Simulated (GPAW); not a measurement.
## Settings that the conductance of a Zr chain with one bond drawn out by 1.4 Å needs

Wanted: a convergence study of zero-bias transport through a Zr chain with one bond drawn out by 1.4 Å, with run times.

Main program and level: GPAW 26.7.0; GPAW LCAO, PAW setups; Landauer transmission from Green's functions with principal layers (ASE), zero bias.

### 1. Set-up

The cell holds 12 atoms: 12 Zr. Cell: a = 9.000 Å, b = 9.000 Å, c = 32.600 Å, α = 90.0°, β = 90.0°, γ = 90.0°. Regions: left lead, 6 atoms (6 Zr); right lead, 6 atoms (6 Zr). Vacuum lies along a and b. The structure is stacked along c, and the current runs across the ab planes.

### 2. Base settings

All settings start at ordinary values; they are then varied in turn, with meshes following the cell where its length changes.

Input file run.py:

```python
import json
import numpy as np
from ase import Atoms
from ase.transport.calculators import TransportCalculator
from gpaw import GPAW, FermiDirac
from gpaw.lcao.tools import get_lcao_hamiltonian
from scipy.linalg import eigh

# The junction with lead layers at both ends, along the third cell vector
device = Atoms(
    ['Zr', 'Zr', 'Zr', 'Zr', 'Zr', 'Zr', 'Zr', 'Zr', 'Zr', 'Zr', 'Zr', 'Zr'],
    positions=[
        [4.50000, 4.50000, 1.30000],
        [4.50000, 4.50000, 3.90000],
        [4.50000, 4.50000, 6.50000],
        [4.50000, 4.50000, 9.10000],
        [4.50000, 4.50000, 11.70000],
        [4.50000, 4.50000, 14.30000],
        [4.50000, 4.50000, 18.30000],
        [4.50000, 4.50000, 20.90000],
        [4.50000, 4.50000, 23.50000],
        [4.50000, 4.50000, 26.10000],
        [4.50000, 4.50000, 28.70000],
        [4.50000, 4.50000, 31.30000]],
    cell=[[9.0, 0.0, 0.0], [0.0, 9.0, 0.0], [0.0, 0.0, 32.6]],
    pbc=True)

# One principal layer of the lead: the first 4 atoms of the device
lead = Atoms(
    ['Zr', 'Zr', 'Zr', 'Zr'],
    positions=[
        [4.50000, 4.50000, 1.30000],
        [4.50000, 4.50000, 3.90000],
        [4.50000, 4.50000, 6.50000],
        [4.50000, 4.50000, 9.10000]],
    cell=[[9.0, 0.0, 0.0], [0.0, 9.0, 0.0], [0.0, 0.0, 10.4]],
    pbc=True)

settings = dict(mode='lcao', basis='dzp', xc='PBE', h=0.2,
                occupations=FermiDirac(0.1), maxiter=250,
                mixer=dict(beta=0.1, nmaxold=8, weight=100.0),
                convergence=dict(density=0.0001))
energies = np.arange(-2, 2 + 1e-9, 0.05)
eta = 0.0001
n1, n2 = 1, 1
# k and -k transmit alike, so half of the mesh across the current serves
mesh = [(i, j) for i in range(n1) for j in range(n2) if (i, j) <= (-i % n1, -j % n2)]
weights = np.array([1 if (i, j) == (-i % n1, -j % n2) else 2 for i, j in mesh]) / (n1 * n2)

# [... helper functions left out ...]
fermi_lead = ground_state(lead, (1, 1, 11), 'lead.txt')
fermi_device = ground_state(device, (1, 1, 3), 'device.txt')
# [... loop over the mesh left out, but for ...]
        # Shift the lead onto the potential of the device's first layer
        shift = ((H[:, 0, 0] - H0[:, 0, 0]) / S0[0, 0]).real.mean()
# [...]
kT = 8.617333e-5 * 77
bias = [0.1, 0.2, 0.5, 1.0, 1.5, 2.0]
# [... integrals and printing left out ...]
```

Command:

```bash
OMP_NUM_THREADS=1 OPENBLAS_NUM_THREADS=2 python run.py
```

The program printed:

```text
basis functions: device 348, principal layer 116
Fermi level: lead -1.7892 eV, device -1.8271 eV; lead shifted by -0.0024 eV
largest coupling past the next layer 1.05e-05 eV, largest misfit of the first layer 0.047 eV
  E-E_F (eV)   T (one spin)  [channel counts left out]
    -2.000    4.8347e-01
    -1.950    5.2788e-01
    -1.900    5.7246e-01
    -1.850    6.1655e-01
    -1.800    6.5934e-01
    -1.750    7.0004e-01
    -1.700    7.3749e-01
    -1.650    7.7137e-01
    -1.600    8.0124e-01
    -1.550    8.2732e-01
    -1.500    8.4945e-01
    -1.450    8.7112e-01
    -1.400    8.9135e-01
    -1.350    9.0943e-01
    -1.300    9.2550e-01
    -1.250    9.4016e-01
[...]
1.650    1.0405e+00
     1.700    1.0389e+00
     1.750    1.0374e+00
     1.800    1.0360e+00
     1.850    1.0342e+00
     1.900    1.0338e+00
     1.950    1.0336e+00
     2.000    1.0333e+00
conductance at 77 K: 1.2767 G0 a cell; thermopower -0.8181 uV/K
current from the zero-bias T(E) at 0.1 V: 9.9426 uA
current from the zero-bias T(E) at 0.2 V: 20.3 uA
current from the zero-bias T(E) at 0.5 V: 52.87 uA
current from the zero-bias T(E) at 1.0 V: 104.57 uA
current from the zero-bias T(E) at 1.5 V: 151.9 uA
current from the zero-bias T(E) at 2.0 V: 196.37 uA
```

Elapsed: 1.9 min, on 2 threads of Intel Xeon Platinum 8559C (Emerald Rapids), shared host; peak memory 1.3 GiB.

This step gave:

```
conductance                                    : 1.277 G₀
largest coupling past the next principal layer : 1.05e-5 eV
largest misfit of the first principal layer    : 0.04749 eV
shift that aligns the lead                     : -0.002449 eV
basis functions of the junction                : 348
basis functions of a principal layer           : 116
transmission at the Fermi level (one spin)     : 1.274
```

One spin. The transmission, zone mean by energy, zero at the Fermi level:

energy (eV), transmission, zone mean and a bar from the least value:
```
    -2.00       0.48 
    -1.85       0.62 ####
    -1.70       0.74 #######
    -1.60       0.80 #########
    -1.45       0.87 ###########
    -1.30       0.93 ############
    -1.15       0.97 #############
    -1.05       1.00 ##############
    -0.90       1.04 ###############
    -0.75       1.10 #################
    -0.60       1.14 ##################
    -0.50       1.16 ##################
    -0.35       1.19 ###################
    -0.20       1.22 ####################
    -0.05       1.26 #####################
     0.00       1.27 #####################
     0.05       1.32 #######################
     0.20       1.59 ##############################
     0.25       1.59 ##############################
     0.35       1.51 ############################
     0.50       1.37 ########################
     0.60       1.32 #######################
     0.75       1.27 #####################
     0.90       1.24 ####################
     1.05       1.16 ##################
     1.15       1.06 ################
     1.30       1.05 ###############
     1.45       1.05 ###############
     1.60       1.04 ###############
     1.70       1.04 ###############
     1.85       1.03 ###############
     2.00       1.03 ###############
```

Not self-consistent under bias; the bias window is split evenly. The current through one cell, from the zero-bias transmission by bias:

```
bias (V)  current through one cell, from the zero-bias transmission (μA)
   0.100                                                            9.94
   0.200                                                            20.3
   0.500                                                            52.9
   1.000                                                             105
   1.500                                                             152
   2.000                                                             196
```

Couplings past the next layer reach 1.1e-5 eV, small enough to drop; the matrix elements of the cell's first layer differ from the bulk lead's by up to 0.047 eV. That layer keeps its own values in the calculation, and only beyond it is the lead taken as perfect. The Fermi levels of lead and junction count from different zeros of potential, one for each periodic cell; with both set to zero, the small remaining shift is what aligns them. By hand: G = 1.277 × 77.48 μS = 98.9 μS, a resistance of 10.1 kΩ; at 0.1 V a linear junction would pass 9.89 μA, and the integral over the bias window gives 9.94 μA.

### 3. Periods in a principal layer

A principal layer must be long enough that orbitals couple only to the neighbouring layers.

run.py: that of step 2 with these lines changed.

```diff
@@ -27,11 +27,9 @@
 
-# One principal layer of the lead: the first 4 atoms of the device
+# One principal layer of the lead: the first 2 atoms of the device
 lead = Atoms(
-    ['Zr', 'Zr', 'Zr', 'Zr'],
+    ['Zr', 'Zr'],
     positions=[
         [4.50000, 4.50000, 1.30000],
-        [4.50000, 4.50000, 3.90000],
-        [4.50000, 4.50000, 6.50000],
-        [4.50000, 4.50000, 9.10000]],
-    cell=[[9.0, 0.0, 0.0], [0.0, 9.0, 0.0], [0.0, 0.0, 10.4]],
+        [4.50000, 4.50000, 3.90000]],
+    cell=[[9.0, 0.0, 0.0], [0.0, 9.0, 0.0], [0.0, 0.0, 5.2]],
     pbc=True)
@@ -50,3 +48,3 @@
 # [... helper functions left out ...]
-fermi_lead = ground_state(lead, (1, 1, 11), 'lead.txt')
+fermi_lead = ground_state(lead, (1, 1, 22), 'lead.txt')
 fermi_device = ground_state(device, (1, 1, 3), 'device.txt')
```

The program printed:

```text
basis functions: device 348, principal layer 58
Fermi level: lead -1.7891 eV, device -1.8271 eV; lead shifted by -0.0021 eV
largest coupling past the next layer 7.36e-01 eV, largest misfit of the first layer 0.029 eV
  E-E_F (eV)   T (one spin)  [channel counts left out]
    -2.000    1.1068e-04
    -1.950    9.9562e-01
    -1.900    8.7468e-01
    -1.850    8.0729e-01
    -1.800    7.7596e-01
    -1.750    7.6372e-01
    -1.700    7.6270e-01
    -1.650    7.6877e-01
    -1.600    7.7966e-01
    -1.550    7.9593e-01
    -1.500    8.1608e-01
    -1.450    8.3887e-01
    -1.400    8.6316e-01
    -1.350    8.8828e-01
    -1.300    9.1404e-01
    -1.250    9.4047e-01
[...]
1.650    1.0622e+00
     1.700    1.0606e+00
     1.750    1.0510e+00
     1.800    9.6688e-01
     1.850    1.0013e+00
     1.900    1.0271e+00
     1.950    1.0339e+00
     2.000    1.0371e+00
conductance at 77 K: 0.88863 G0 a cell; thermopower -8.494 uV/K
current from the zero-bias T(E) at 0.1 V: 7.0957 uA
current from the zero-bias T(E) at 0.2 V: 14.772 uA
current from the zero-bias T(E) at 0.5 V: 37.776 uA
current from the zero-bias T(E) at 1.0 V: 79.6 uA
current from the zero-bias T(E) at 1.5 V: 109.57 uA
current from the zero-bias T(E) at 2.0 V: 149.3 uA
```

Elapsed: 2.3 min, on 2 threads; peak memory 1.2 GiB.

This step gave:

```yaml
conductance: 0.8886 G₀
largest_coupling_past_the_next_principal_layer: 0.7365 eV
largest_misfit_of_the_first_principal_layer: 0.02882 eV
shift_that_aligns_the_lead: -0.002144 eV
basis_functions_of_a_principal_layer: 58
transmission_at_the_fermi_level_one_spin: 0.8768
```

One spin. The transmission, zone mean by energy, zero at the Fermi level:

```
energy (eV)  transmission, zone mean
      -2.00                   1.1e-4
      -1.80                    0.776
      -1.60                    0.780
      -1.45                    0.839
      -1.25                    0.940
      -1.05                     1.04
      -0.85                     1.11
      -0.75                     1.14
      -0.65                     1.07
      -0.50                    0.880
      -0.30                     1.21
      -0.25                     1.29
      -0.10                     1.09
       0.00                    0.877
       0.05                     1.17
       0.10                     1.01
       0.25                     1.59
       0.30                     1.41
       0.50                    0.817
       0.65                    0.255
       0.85                     1.28
       0.90                     1.30
       1.05                     1.23
       1.25                     1.08
       1.45                     1.07
       1.60                     1.06
       1.80                    0.967
       2.00                     1.04
```

Not self-consistent under bias; the bias window is split evenly. Current through one cell, from the zero-bias transmission against bias:

```
bias (V)  current through one cell, from the zero-bias transmission (μA)
   0.100                                                            7.10
   0.200                                                            14.8
   0.500                                                            37.8
   1.000                                                            79.6
   1.500                                                             110
   2.000                                                             149
```

The conductance, 0.889 G₀, lies 30 % below that of the base run. Couplings past the next layer reach 0.74 eV, too large to drop without error; the matrix elements of the cell's first layer differ from the bulk lead's by up to 0.029 eV. That layer keeps its own values in the calculation, and only beyond it is the lead taken as perfect.

### 4. Periods in a principal layer

run.py: that of step 3 with these lines changed.

```diff
@@ -27,9 +27,10 @@
 
-# One principal layer of the lead: the first 2 atoms of the device
+# One principal layer of the lead: the first 3 atoms of the device
 lead = Atoms(
-    ['Zr', 'Zr'],
+    ['Zr', 'Zr', 'Zr'],
     positions=[
         [4.50000, 4.50000, 1.30000],
-        [4.50000, 4.50000, 3.90000]],
-    cell=[[9.0, 0.0, 0.0], [0.0, 9.0, 0.0], [0.0, 0.0, 5.2]],
+        [4.50000, 4.50000, 3.90000],
+        [4.50000, 4.50000, 6.50000]],
+    cell=[[9.0, 0.0, 0.0], [0.0, 9.0, 0.0], [0.0, 0.0, 7.8]],
     pbc=True)
@@ -48,3 +49,3 @@
 # [... helper functions left out ...]
-fermi_lead = ground_state(lead, (1, 1, 22), 'lead.txt')
+fermi_lead = ground_state(lead, (1, 1, 15), 'lead.txt')
 fermi_device = ground_state(device, (1, 1, 3), 'device.txt')
```

The program printed:

```text
basis functions: device 348, principal layer 87
Fermi level: lead -1.7892 eV, device -1.8271 eV; lead shifted by -0.0021 eV
largest coupling past the next layer 1.99e-02 eV, largest misfit of the first layer 0.030 eV
  E-E_F (eV)   T (one spin)  [channel counts left out]
    -2.000    5.1205e-01
    -1.950    5.5480e-01
    -1.900    5.9765e-01
    -1.850    6.4001e-01
    -1.800    6.8111e-01
    -1.750    7.2019e-01
    -1.700    7.5652e-01
    -1.650    7.8958e-01
    -1.600    8.1905e-01
    -1.550    8.4516e-01
    -1.500    8.6771e-01
    -1.450    8.9025e-01
    -1.400    9.1217e-01
    -1.350    9.3463e-01
    -1.300    5.2794e-02
    -1.250    9.3275e-01
[...]
1.650    1.0588e+00
     1.700    1.0648e+00
     1.750    9.9056e-01
     1.800    1.0343e+00
     1.850    1.0374e+00
     1.900    1.0388e+00
     1.950    1.0394e+00
     2.000    1.0395e+00
conductance at 77 K: 0.45949 G0 a cell; thermopower 12.7 uV/K
current from the zero-bias T(E) at 0.1 V: 3.4267 uA
current from the zero-bias T(E) at 0.2 V: 7.8042 uA
current from the zero-bias T(E) at 0.5 V: 37.235 uA
current from the zero-bias T(E) at 1.0 V: 90.089 uA
current from the zero-bias T(E) at 1.5 V: 138.34 uA
current from the zero-bias T(E) at 2.0 V: 184.26 uA
```

Wall time 2.5 min (2 threads); peak memory 1.2 GiB.

This step gave:

```
conductance                                    : 0.4595 G₀
largest coupling past the next principal layer : 0.01987 eV
largest misfit of the first principal layer    : 0.02982 eV
shift that aligns the lead                     : -0.002080 eV
basis functions of a principal layer           : 87
transmission at the Fermi level (one spin)     : 0.4744
```

One spin. The transmission, zone mean by energy, zero at the Fermi level:

```
energy (eV)  transmission, zone mean
      -2.00                    0.512
      -1.85                    0.640
      -1.70                    0.757
      -1.60                    0.819
      -1.45                    0.890
      -1.35                    0.935
      -1.30                   0.0528
      -1.15                    0.975
      -1.05                     1.05
      -0.90                     1.11
      -0.75                     1.14
      -0.60                     1.17
      -0.50                     1.19
      -0.35                     1.22
      -0.20                     1.27
      -0.15                     1.28
      -0.05                    0.557
       0.00                    0.474
       0.05                    0.273
       0.20                     1.62
       0.25                     1.62
       0.35                     1.54
       0.50                     1.39
       0.60                     1.33
       0.75                     1.29
       0.90                     1.26
       1.05                     1.18
       1.15                     1.07
       1.30                     1.07
       1.45                     1.06
       1.60                     1.06
       1.70                     1.06
       1.85                     1.04
       2.00                     1.04
```

Not self-consistent under bias; the bias window is split evenly. Table of current through one cell, from the zero-bias transmission by bias:

```
bias (V)  current through one cell, from the zero-bias transmission (μA)
   0.100                                                            3.43
   0.200                                                            7.80
   0.500                                                            37.2
   1.000                                                            90.1
   1.500                                                             138
   2.000                                                             184
```

The conductance, 0.459 G₀, lies 64 % below that of the base run. Couplings past the next layer reach 0.020 eV, too large to drop without error; the matrix elements of the cell's first layer differ from the bulk lead's by up to 0.030 eV. That layer keeps its own values in the calculation, and only beyond it is the lead taken as perfect.

### 5. Varying the periods in a principal layer

run.py: that of step 4 with these lines changed.

```diff
@@ -27,5 +27,5 @@
 
-# One principal layer of the lead: the first 3 atoms of the device
+# One principal layer of the lead: the first 5 atoms of the device
 lead = Atoms(
-    ['Zr', 'Zr', 'Zr'],
+    ['Zr', 'Zr', 'Zr', 'Zr', 'Zr'],
     positions=[
@@ -33,4 +33,6 @@
         [4.50000, 4.50000, 3.90000],
-        [4.50000, 4.50000, 6.50000]],
-    cell=[[9.0, 0.0, 0.0], [0.0, 9.0, 0.0], [0.0, 0.0, 7.8]],
+        [4.50000, 4.50000, 6.50000],
+        [4.50000, 4.50000, 9.10000],
+        [4.50000, 4.50000, 11.70000]],
+    cell=[[9.0, 0.0, 0.0], [0.0, 9.0, 0.0], [0.0, 0.0, 13.0]],
     pbc=True)
@@ -49,3 +51,3 @@
 # [... helper functions left out ...]
-fermi_lead = ground_state(lead, (1, 1, 15), 'lead.txt')
+fermi_lead = ground_state(lead, (1, 1, 9), 'lead.txt')
 fermi_device = ground_state(device, (1, 1, 3), 'device.txt')
```

The program printed:

```text
basis functions: device 348, principal layer 145
Fermi level: lead -1.7892 eV, device -1.8271 eV; lead shifted by -0.0018 eV
largest coupling past the next layer 2.37e-09 eV, largest misfit of the first layer 0.214 eV
  E-E_F (eV)   T (one spin)  [channel counts left out]
    -2.000    4.8540e-01
    -1.950    5.2828e-01
    -1.900    5.7259e-01
[...]
1.950    1.0336e+00
     2.000    1.0332e+00
conductance at 77 K: 1.2766 G0 a cell; thermopower -0.8349 uV/K
current from the zero-bias T(E) at 0.1 V: 9.9437 uA
current from the zero-bias T(E) at 0.2 V: 20.299 uA
current from the zero-bias T(E) at 0.5 V: 52.87 uA
current from the zero-bias T(E) at 1.0 V: 104.57 uA
current from the zero-bias T(E) at 1.5 V: 151.9 uA
current from the zero-bias T(E) at 2.0 V: 196.37 uA
```

Run time: 2.8 min. Hardware: 2 threads; peak memory 1.3 GiB.

One spin. The transmission, zone mean by energy, zero at the Fermi level:

energy (eV), transmission, zone mean and a bar from the least value:
```
   -2.000       0.49 
   -1.800       0.66 #####
   -1.600       0.80 #########
   -1.400       0.89 ###########
   -1.200       0.95 #############
   -1.000       1.03 ###############
   -0.800       1.08 ################
   -0.600       1.14 ##################
   -0.400       1.18 ###################
   -0.200       1.22 ####################
    0.000       1.27 #####################
    0.200       1.59 ##############################
    0.400       1.46 ##########################
    0.600       1.32 #######################
    0.800       1.26 #####################
    1.000       1.20 ###################
    1.200       1.05 ###############
    1.400       1.05 ###############
    1.600       1.04 ###############
    1.800       1.04 ###############
    2.000       1.03 ###############
```

The conductance equals that of the base run to 0.2 %. Couplings past the next layer reach 2.4e-9 eV, small enough to drop; the matrix elements of the cell's first layer differ from the bulk lead's by up to 0.21 eV. That layer keeps its own values in the calculation, and only beyond it is the lead taken as perfect.

### 6. Convergence in the periods in a principal layer

The runs and the base run on one axis.

This step: convergence of the conductance (GPAW 26.7.0).

The conductance by periods in a principal layer:

```
periods in a principal layer  conductance (G₀)
                        2.00             0.889
                        3.00             0.459
                        4.00              1.28
                        5.00              1.28
```

(Continued in part 2 of 4.)

[Logs are printed without paths, hosts, clocks, repeated set-up lines and the standing remarks that a program may print on its own settings, such as how far it seeks lower states.]

[Hosts, paths, dates, database ids (printed as entryN), source tags and the programs' standing remarks are cut or masked in the printed files.]
